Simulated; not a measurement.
# 2H-TiBr2 monolayer in a perpendicular field, part 3 of 4

What dipole does a perpendicular field induce in the 2H-TiBr2 monolayer, and does the gap follow? A positive field points along +c.

Plane-wave DFT, PBE-D4, built-in PAW (set soft_1); PAW set soft_1 (the session's first sound run).

So far, gap along the path (eV): step 3 (atoms held, field 0) 0.800; step 5 (field -0.03 V/Å) 0.800; step 6 (field 0.15 V/Å) 0.799; step 7 (field 0.25 V/Å) 0.798; step 8 (field -0.25 V/Å) 0.798.

## 9. Response, atoms held

This step: plane-wave DFT, PBE-D4, built-in PAW (set soft_1); response to a field along the normal, atoms held; PAW set soft_1.

The dipoles give the slope, and the difference of two potentials shows where the field is screened.

Numbers from this step:

- equivalent conductor thickness p/(ε₀AE): 5.195 Å
- distance between the outer atoms: 3.378 Å

Table of dipole of the cell by applied field:

| applied field (V/Å) | dipole of the cell (e·Å) |
| --- | --- |
| -0.250 | -0.0734 |
| -0.030 | -0.00880 |
| 0.000 | 2.5e-7 |
| 0.030 | 0.00880 |
| 0.150 | 0.0440 |
| 0.250 | 0.0734 |

Local field over the applied field, running mean. From the potentials at -0.03 and 0.03 V/Å; running mean over 2.5 Å. The local field over applied field by z:

| z (Å) | local field over applied field |
| --- | --- |
| 4.5 | 0.999 |
| 5.0 | 0.996 |
| 5.5 | 0.989 |
| 6.0 | 0.970 |
| 6.5 | 0.921 |
| 7.0 | 0.819 |
| 7.5 | 0.665 |
| 8.0 | 0.490 |
| 8.5 | 0.317 |
| 9.0 | 0.188 |
| 9.5 | 0.123 |
| 10.0 | 0.111 |
| 10.5 | 0.109 |
| 11.0 | 0.110 |
| 11.5 | 0.111 |
| 12.0 | 0.133 |
| 12.5 | 0.213 |
| 13.0 | 0.357 |
| 13.5 | 0.534 |
| 14.0 | 0.705 |
| 14.5 | 0.849 |
| 15.0 | 0.938 |
| 15.5 | 0.976 |
| 16.0 | 0.992 |
| 16.5 | 0.997 |
| 17.0 | 0.999 |

Electrons, planar mean, per unit field. The induced electron density by z:

| z (Å) | induced electron density (e/Å³ per V/Å) |
| --- | --- |
| 4.01 | 2.3e-6 |
| 4.31 | 4.1e-6 |
| 4.75 | 1.0e-5 |
| 5.05 | 1.8e-5 |
| 5.49 | 4.7e-5 |
| 5.79 | 8.6e-5 |
| 6.24 | 2.2e-4 |
| 6.53 | 4.0e-4 |
| 6.83 | 7.2e-4 |
| 7.27 | 0.00163 |
| 7.57 | 0.00258 |
| 8.02 | 0.00365 |
| 8.31 | 0.00291 |
| 8.76 | 0.00118 |
| 9.06 | 0.00104 |
| 9.35 | 5.0e-4 |
| 9.80 | -0.00120 |
| 10.10 | -0.00111 |
| 10.54 | 1.3e-4 |
| 10.84 | -1.3e-4 |
| 11.28 | 0.00111 |
| 11.58 | 0.00120 |
| 12.03 | -5.0e-4 |
| 12.32 | -0.00104 |
| 12.62 | -0.00118 |
| 13.06 | -0.00291 |
| 13.36 | -0.00365 |
| 13.81 | -0.00258 |
| 14.10 | -0.00163 |
| 14.55 | -7.2e-4 |
| 14.85 | -4.0e-4 |
| 15.14 | -2.2e-4 |
| 15.59 | -8.6e-5 |
| 15.89 | -4.7e-5 |
| 16.33 | -1.8e-5 |
| 16.63 | -1.0e-5 |
| 17.07 | -4.1e-6 |
| 17.37 | -2.3e-6 |

The smaller of the gaps on the path and on the k-mesh, counted as 0 under 0.03 eV. Gap against applied field:

| applied field (V/Å) | gap (eV) |
| --- | --- |
| -0.250 | 0.798 |
| -0.030 | 0.800 |
| 0.000 | 0.800 |
| 0.030 | 0.800 |
| 0.150 | 0.799 |
| 0.250 | 0.798 |

By hand: between -0.03 and 0.03 V/Å the dipole changes by 0.01760 e·Å, a slope of 0.2933 e·Å²/V. A perfect conductor of thickness t has p = ε₀AEt, so t = 180.95 × 0.2933 / 10.216 = 5.20 Å (e/ε₀ = 180.95 V·Å, A in Å²).

The induced dipole is that of a conductor 5.20 Å thick.

## 10. Field on, atoms free, field 0.1 V/Å

This step: plane-wave DFT, PBE-D4, built-in PAW (set soft_1); PAW set soft_1.

Now the atoms may follow the field. A weak field makes forces of meV/Å to tens of meV/Å, so the force tolerance is set well below the usual one.

Contents of input.yaml:

```yaml
crystal:
  lattice:
    - [3.4346217874, 0.0, 0.0]
    - [-1.7173108937, 2.9744697203, 0.0]
    - [0.0, 0.0, 21.3784733661]
  atoms:
    - { symbol: Br, position: [0.3333333333, 0.6666666667, 0.420984223] }
    - { symbol: Ti, position: [0.0, 0.0, 0.5] }
    - { symbol: Br, position: [0.3333333333, 0.6666666667, 0.579015777] }
kpoints:
  mp_grid: { grid: [12, 12, 1] }
hamiltonian:
  xc: pbe
  dispersion: d4
  pseudopotentials: { kind: paw, paw: { folder: soft_1 } }
scf:
  occupations: { method: fermi_dirac, width: 0.02585 }
  convergence: { dr2_threshold: 1.0e-10 }
efield:
  axis: 3
  dipole_correction: true
  ramp_position: 0.9485
  ramp_width: 0.1029
  amplitude: 0.1
relax:
  f_tol: 0.001
  max_steps: 60
output:
  write_potential: true
  write_density: true
  volumetric_format: npy
```

Launch:

```sh
dft run input.yaml --threads 4 --pin off --max-ram 6144MiB --backend cpu --events-out ev --progress --plain --runs-dir out
```

Numbers of over 12 decimals in the logs are rounded to 6 here.

The program printed:

```text
[...]
Crystal: 3 atoms, lattice volume = 218.406 Å³
Basis set: ecut = 420 eV, 4247 PW (Γ), exchange–correlation on 48×48×288 points (8 copies of the dense FFT grid, shifted against one another)
Bands: 17, of which v1, the nominal top of the filled ones, is band 13 counted from 1 (12 counted from 0)
Symmetry: 6 space group operations
k-points: 19 of 144 (time reversal used)
[...]
SCF iter   1: F=—  HF=-8070.473295 eV  |F-HF|=—  |Δ(HF+E_count)|=         —  Δρ=1.49e-2  dr2=1.84e0  ethr=3.10e-3  p=0.031 e·Å  D=2.59e-2 V/Å  ΔV_dip=-0.55 eV  dr2_dipole=7.44e-5  V_vac-E_F(+/−)=5.90/4.60 eV  ⟨swp⟩=9.7  Hψ=2147  notcnv=0
[...]
SCF iter  11: F=-8070.090403 eV  HF=-8070.090403 eV  |F-HF|=2.36e-11  |Δ(HF+E_count)|=  1.40e-10  Δρ=1.70e-7  dr2=6.75e-11  ethr=1.00e-12  p=0.029 e·Å  D=2.43e-2 V/Å  ΔV_dip=-0.52 eV  dr2_dipole=4.41e-13  V_vac-E_F(+/−)=4.10/2.77 eV  ⟨swp⟩=6.5  Hψ=2081  notcnv=0
SCF 1 converged in 11 iterations: F = -8070.090403 eV  dr2 = 6.75e-11
[...]
relax step   1: F+E_penalty+E_count = -8070.09040343 eV  Δ(F+E_penalty+E_count) = +0.000e0 eV  max|allowed force component| = 1.761e-2 eV/Å  Δτ_max = 0.0000 Å  (11 SCF iters, accepted)
[...]
SCF iter   8: F=-8070.090413 eV  HF=-8070.090413 eV  |F-HF|=1.55e-11  |Δ(HF+E_count)|=  2.27e-11  Δρ=7.00e-8  dr2=1.66e-11  ethr=1.00e-12  p=0.030 e·Å  D=2.46e-2 V/Å  ΔV_dip=-0.52 eV  dr2_dipole=3.31e-14  V_vac-E_F(+/−)=4.10/2.78 eV  ⟨swp⟩=7.7  Hψ=1733  notcnv=0
SCF 2 converged in 8 iterations: F = -8070.090413 eV  dr2 = 1.66e-11
relax step   2: F+E_penalty+E_count = -8070.09041254 eV  Δ(F+E_penalty+E_count) = -9.111e-6 eV  max|allowed force component| = 6.972e-3 eV/Å  Δτ_max = 0.0011 Å  (8 SCF iters, accepted)
SCF iter   1: F=—  HF=-8070.090371 eV  |F-HF|=—  |Δ(HF+E_count)|=         —  Δρ=1.95e-5  dr2=8.14e-7  ethr=3.12e-8  p=0.030 e·Å  D=2.46e-2 V/Å  ΔV_dip=-0.52 eV  dr2_dipole=1.72e-7  V_vac-E_F(+/−)=4.10/2.78 eV  ⟨swp⟩=2.0  Hψ=760  notcnv=0
[...]
SCF iter   6: F=-8070.090414 eV  HF=-8070.090414 eV  |F-HF|=2.00e-11  |Δ(HF+E_count)|=  7.27e-10  Δρ=2.64e-7  dr2=8.99e-11  ethr=1.00e-12  p=0.030 e·Å  D=2.45e-2 V/Å  ΔV_dip=-0.52 eV  dr2_dipole=3.32e-13  V_vac-E_F(+/−)=4.10/2.78 eV  ⟨swp⟩=6.9  Hψ=2077  notcnv=0
SCF 3 converged in 6 iterations: F = -8070.090414 eV  dr2 = 8.99e-11
relax step   3: F+E_penalty+E_count = -8070.09041424 eV  Δ(F+E_penalty+E_count) = -1.695e-6 eV  max|allowed force component| = 1.756e-5 eV/Å  Δτ_max = 0.0003 Å  (6 SCF iters, accepted)
[...]
the band table was solved once a step of the walk had ended and its energy, with any forces and stress, was formed, with the checks that follow a solve (2133 applications of the Hamiltonian). They found nothing against the state; the energy, forces and stress were not computed again (output.eigenvalues in the input reference)
SCF converged after 6 iterations
Free energy (F): -8070.090414 eV
[...]
Internal energy: -8070.090414 eV  (E = F + TS)
E sigma→0 (E₀):  -8070.090414 eV
Fermi energy:    0.448018 eV
Dipole field:    D = 0.024484 V/Å  (p = 0.029552 e·Å, saw-weighted, corrected)
Work function:   not extracted (applied field tilts the vacuum); planar V_es + V_field profile in the machine report
[...]
--- Forces (eV/Å), atoms counted from 1 ---
  atom   1  Br     0.00000000     0.00000000     0.00001268
  atom   2  Ti     0.00000000    -0.00000000     0.00001158
  atom   3  Br     0.00000000     0.00000000    -0.00001422
  max |Σ_I F_I| component: 1.00e-5 eV/Å
--- Band table (eV; the first three rows and the last of 19) ---
  k-point 0: bands = [... 9 lower, -3.3133, -2.8962, -2.8962, -0.2094, 1.0744, 1.0744, 1.2160, 1.2160]
  k-point 1: bands = [... 9 lower, -3.3285, -3.1664, -3.0029, -0.2225, 0.9941, 1.0731, 1.1752, 1.3043]
  k-point 2: bands = [... 9 lower, -3.7766, -3.3755, -3.2671, -0.3155, 0.9219, 1.0959, 1.1895, 1.5116]
  k-point 18: bands = [... 9 lower, -5.4017, -5.2708, -3.9831, 0.0660, 1.0951, 1.6010, 1.8707, 2.2777]
--- Relaxed structure (3 steps of the walk, 3 accepted, 0 SCFs on fresh bases) ---
  F+E_penalty+E_count = -8070.09041424 eV   max|allowed force component| = 1.756e-5 eV/Å
  atoms:
    - { symbol: Br, position: [0.333333, 0.666667, 0.420966] }
    - { symbol: Ti, position: [0, -2.877338184960249e-17, 0.500038] }
    - { symbol: Br, position: [0.333333, 0.666667, 0.578996] }
```

Elapsed: 7.8 s, on 4 threads of Arm Neoverse N1, shared host; peak memory 0.44 GiB; 29 s of CPU time.

Hardly anything moved in the relaxation; the energy changed by under 0.2 meV an atom.

This step gave:

| Quantity | Value |
| --- | --- |
| dipole along the normal | 0.02955 e·Å |

The relaxation took 3 steps and lowered the energy by 1.1e-5 eV; the largest force on the free atoms ends at 1.8e-5 eV/Å.

The dipole is 0.0296 e·Å, and the gap on the mesh 0.824 eV.

## 11. Field on, atoms free, field -0.1 V/Å

The opposite sign, again from the field-free geometry; the difference of the two cancels what relaxes without a field.

input.yaml, as its differences from that of step 10:

```diff
@@ -23,3 +23,3 @@
   ramp_width: 0.1029
-  amplitude: 0.1
+  amplitude: -0.1
 relax:
```

The program printed:

```text
[...]
Crystal: 3 atoms, lattice volume = 218.406 Å³
Basis set: ecut = 420 eV, 4247 PW (Γ), exchange–correlation on 48×48×288 points (8 copies of the dense FFT grid, shifted against one another)
Bands: 17, of which v1, the nominal top of the filled ones, is band 13 counted from 1 (12 counted from 0)
Symmetry: 6 space group operations
k-points: 19 of 144 (time reversal used)
[...]
k-point 18: bands = [... 9 lower, -5.4019, -5.2710, -3.9832, 0.0658, 1.0949, 1.6008, 1.8706, 2.2776]
--- Relaxed structure (3 steps of the walk, 3 accepted, 0 SCFs on fresh bases) ---
  F+E_penalty+E_count = -8070.09041424 eV   max|allowed force component| = 1.774e-5 eV/Å
  atoms:
    - { symbol: Br, position: [0.333333, 0.666667, 0.421004] }
    - { symbol: Ti, position: [0, -2.8793737887424844e-17, 0.499962] }
    - { symbol: Br, position: [0.333333, 0.666667, 0.579034] }
[key lines of the parts left out:]
SCF converged after 6 iterations
Free energy (F): -8070.090414 eV
Fermi energy:    0.447856 eV
Dipole field:    D = -0.024484 V/Å  (p = -0.029551 e·Å, saw-weighted, corrected)
```

The job ended after 7.6 s (4 threads; peak memory 0.43 GiB; 29 s of CPU time).

No atom moved by 0.005 Å in the relaxation.

This step gave:

```
dipole along the normal : -0.02955 e·Å
```

The relaxation took 3 steps and lowered the energy by 1.1e-5 eV; the largest force on the free atoms ends at 1.8e-5 eV/Å.

The dipole is -0.0296 e·Å, and the gap on the mesh 0.824 eV.

## 12. Response, atoms relaxed

This step: plane-wave DFT, PBE-D4, built-in PAW (set soft_1); response to a field along the normal, atoms relaxed; PAW set soft_1.

The same analysis on the two relaxed runs holds the ionic part too; their mesh is coarser, so small differences from the held value can come from that.

This step gave:

| Property | Result |
| --- | --- |
| equivalent conductor thickness p/(ε₀AE) | 5.234 Å |

The dipole of the cell by applied field:

| applied field (V/Å) | dipole of the cell (e·Å) |
| --- | --- |
| -0.1000 | -0.0296 |
| 0.1000 | 0.0296 |

Local field over the applied field, running mean. From the potentials at -0.1 and 0.1 V/Å; running mean over 2.5 Å. Local field over applied field against z:

z (Å), local field over applied field and a bar:
```
     4.01      0.999 ##############################
     4.31      0.999 ##############################
     4.75      0.998 ##############################
     5.05      0.996 ##############################
     5.49      0.989 ##############################
     5.79      0.980 #############################
     6.24      0.951 #############################
     6.53      0.912 ###########################
     6.83      0.847 #########################
     7.27      0.713 #####################
     7.57      0.633 ###################
     8.02      0.514 ###############
     8.31      0.428 #############
     8.76      0.299 #########
     9.06      0.213 ######
     9.35      0.151 ####
     9.80      0.093 ##
    10.10      0.047 #
    10.54      0.012 
    10.84      0.012 
    11.28      0.047 #
    11.58      0.093 ##
    12.03      0.151 ####
    12.32      0.213 ######
    12.62      0.299 #########
    13.06      0.428 #############
    13.36      0.514 ###############
    13.81      0.633 ###################
    14.10      0.713 #####################
    14.55      0.847 #########################
    14.85      0.912 ###########################
    15.14      0.951 #############################
    15.59      0.980 #############################
    15.89      0.989 ##############################
    16.33      0.996 ##############################
    16.63      0.998 ##############################
    17.07      0.999 ##############################
    17.37      0.999 ##############################
```

Electrons, planar mean, per unit field. Table of induced electron density by z:

z (Å), induced electron density (e/Å³ per V/Å) and a bar from the least value:
```
     4.01     0.0000 ###############
     4.31     0.0000 ###############
     4.75     0.0000 ###############
     5.05     0.0000 ###############
     5.49     0.0000 ###############
     5.79     0.0001 ###############
     6.24     0.0002 ###############
     6.53     0.0004 ###############
     6.83     0.0007 ################
     7.27     0.0018 #################
     7.57     0.0030 ###################
     8.02     0.0051 #####################
     8.31     0.0048 #####################
     8.76     0.0012 ################
     9.06     0.0009 ################
     9.35    -0.0007 ##############
     9.80    -0.0059 ########
    10.10    -0.0124 
    10.54    -0.0097 ###
    10.84     0.0097 ###########################
    11.28     0.0124 ##############################
    11.58     0.0059 ######################
    12.03     0.0007 ################
    12.32    -0.0009 ##############
    12.62    -0.0012 ##############
    13.06    -0.0048 #########
    13.36    -0.0051 #########
    13.81    -0.0030 ###########
    14.10    -0.0018 #############
    14.55    -0.0007 ##############
    14.85    -0.0004 ###############
    15.14    -0.0002 ###############
    15.59    -0.0001 ###############
    15.89     0.0000 ###############
    16.33     0.0000 ###############
    16.63     0.0000 ###############
    17.07     0.0000 ###############
    17.37     0.0000 ###############
```

The induced dipole is that of a conductor 5.23 Å thick.

## 13. With spin-orbit coupling, k-mesh 12×12×1

This step: plane-wave DFT, PBE, fully relativistic PAW with spin-orbit coupling; PAW set soft_1.

Heavy atoms split their bands by spin-orbit coupling, so this run uses fully relativistic files and two-component states.

input.yaml, the sections that differ from step 11:

```yaml
kpoints:
  mp_grid: { grid: [12, 12, 1] }
  band_path: { path: [[0, 0, 0], [0.12, 0, 0]], npoints: 24 }
hamiltonian:
  xc: pbe
  pseudopotentials: { kind: paw_fr, paw: { folder: soft_1 } }
magnetization:
  noncollinear: true
  spin_orbit: true
scf:
  occupations: { method: fermi_dirac, width: 0.02585 }
  convergence: { dr2_threshold: 1.0e-09 }
efield:
  axis: 3
  dipole_correction: true
  ramp_position: 0.97
  ramp_width: 0.06
  amplitude: 0
# crystal, output: as in step 11
# relax: removed
```

The program printed:

```text
[...]
non-collinear run that drives no moment, with spin-orbit: no starting moment large enough to seed its density (crystal.atoms[].spin), no starting occupations that ask for one, no magnetisation constraint and no magnetic field, so the semilocal B_xc is pinned to zero
Crystal: 3 atoms, lattice volume = 218.406 Å³
Basis set: ecut = 420 eV, 4247 PW (Γ)
Bands: 34, of which v1, the nominal top of the filled ones, is band 26 counted from 1 (25 counted from 0)
Symmetry: 6 space group operations + 6 with time reversal
k-points: 19 of 144 (time reversal used)
Projection manifold: j_resolved (fully-relativistic pseudo-atomic orbitals)
[...]
SCF iter   1: F=—  HF=-8070.606522 eV  |F-HF|=—  |Δ(HF+E_count)|=         —  Δρ=1.49e-2  dr2=1.82e0  dr2_m=0.00e0 (ungated)  ethr=3.10e-3  |M|=0.00e0 ∫|m|=0.00e0 μB  |m|>n=0.0e0 m-floor=0.0e0 τ_xc=0.0e0  β_m=0.30  p=0.000 e·Å  D=2.95e-14 V/Å  ΔV_dip=-0.00 eV  dr2_dipole=1.89e-7  V_vac-E_F(+/−)=5.28/5.28 eV  ⟨swp⟩=13.0  Hψ=4068  notcnv=0
[...]
SCF iter  11: F=-8070.224483 eV  HF=-8070.224483 eV  |F-HF|=2.82e-11  |Δ(HF+E_count)|=  6.73e-11  Δρ=2.26e-7  dr2=9.71e-11  dr2_m=0.00e0 (ungated)  ethr=3.85e-12  |M|=0.00e0 ∫|m|=0.00e0 μB  |m|>n=0.0e0 m-floor=0.0e0 τ_xc=0.0e0  p=0.000 e·Å  D=4.02e-7 V/Å  ΔV_dip=-0.00 eV  dr2_dipole=8.09e-12  V_vac-E_F(+/−)=3.46/3.46 eV  ⟨swp⟩=8.9  Hψ=1959  notcnv=0
SCF 1 converged in 11 iterations: F = -8070.224483 eV  dr2 = 9.71e-11
[...]
SCF converged after 11 iterations
Magnetization: |M| = 0.0000 μB,  M = (+0.0000, +0.0000, +0.0000) μB
Absolute magnetization: 0.0000 μB (∫|m|)
  site 0: m = (+0.0000, +0.0000, +0.0000) μB, |m| = 0.0000 μB  (R = 1.07 Å)
  site 1: m = (+0.0000, +0.0000, +0.0000) μB, |m| = 0.0000 μB  (R = 1.07 Å)
  site 2: m = (+0.0000, +0.0000, +0.0000) μB, |m| = 0.0000 μB  (R = 1.07 Å)
Free energy (F): -8070.224483 eV
[...]
Internal energy: -8070.224483 eV  (E = F + TS)
E sigma→0 (E₀):  -8070.224483 eV
Entropy (-TS):   -0.000000 eV (-0.000 meV/atom)
Fermi energy:    0.458135 eV
Dipole field:    D = -0.000003 V/Å  (p = -0.000004 e·Å, saw-weighted, corrected)
Work function:   Φ+ = 3.4630 eV   Φ− = 3.4629 eV
[...]
--- Band table (eV; the first three rows and the last of 19) ---
  k-point 0: bands = [... 22 lower, -2.7229, -2.7229, -0.2040, -0.2040, 1.0408, 1.0408, 1.1172, 1.1172, ... 4 higher]
  k-point 1: bands = [... 22 lower, -2.8979, -2.8979, -0.2175, -0.2175, 0.9882, 0.9882, 1.0875, 1.0875, ... 4 higher]
  k-point 2: bands = [... 22 lower, -3.2261, -3.2261, -0.3110, -0.3110, 0.9248, 0.9248, 1.1000, 1.1000, ... 4 higher]
  k-point 18: bands = [... 22 lower, -3.9717, -3.9676, 0.0415, 0.0987, 1.0911, 1.1068, 1.5861, 1.6227, ... 4 higher]
```

It took 31 s on 4 threads; peak memory 1.1 GiB.

Numbers from this step:

```yaml
dipole_along_the_normal: -3.93e-6 e·Å
gap_along_the_path: 1.151 eV
smallest_direct_gap_along_the_path: 1.190 eV
gap_the_smaller_of_path_and_mesh: 0.7877 eV
```

The electronic bands at the labelled points (eV, zero at the Fermi level of the run, which the smearing sets inside the gap):

| point | band 23 | band 24 | band 25 | band 26 | band 27 | band 28 | band 29 | band 30 |
| --- | --- | --- | --- | --- | --- | --- | --- | --- |
| Γ | -3.18 | -3.18 | -0.66 | -0.66 | 0.58 | 0.58 | 0.66 | 0.66 |
| halfway | -3.28 | -3.28 | -0.67 | -0.67 | 0.56 | 0.56 | 0.64 | 0.64 |
| end | -3.50 | -3.50 | -0.70 | -0.70 | 0.49 | 0.49 | 0.63 | 0.63 |

The gap is 0.79 eV. The band edges sampled here don't span that gap, so no ionisation energy or affinity is read off.

## 14. Spin splitting near the zone centre, field 0

This step: plane-wave DFT, PBE, fully relativistic PAW with spin-orbit coupling; spin splitting near the zone centre; PAW set soft_1.

Levels that meet at the zone centre are followed outwards; a split that grows in proportion to k gives the Rashba parameter as ΔE/2k.

This step gave:

* largest split over 2k that stays linear in k: 0 eV Å

Groups of levels that meet at the zone centre and whose split, tested at two k, grows in proportion to k or stays under 1 meV; groups that fail this test are left out. Spin splitting, by row:

| level at the first point (eV from the Fermi level) | states | split at k = 0.032 1/A (eV) | split over 2k (eV Å) |
| --- | --- | --- | --- |
| -0.6622 | 2 | 0 | 0 |
| 0.5827 | 2 | 0 | 0 |
| 0.6591 | 2 | 0 | 0 |
| 0.7205 | 2 | 0 | 0 |
| 0.8044 | 2 | 0 | 0 |

[end of part 3 of 4]

[Logs are printed without paths, hosts, clocks, repeated set-up lines and the standing remarks that a program may print on its own settings, such as how far it seeks lower states.]

[Hosts, paths, dates, database ids (printed as entryN), source tags and the programs' standing remarks are cut or masked in the printed files.]

[Maps of the electrostatic potential energy from the program leave out the sawtooth potential of an applied field or a dipole correction, so their vacuum need not be flat; planar profiles and work functions include it.]
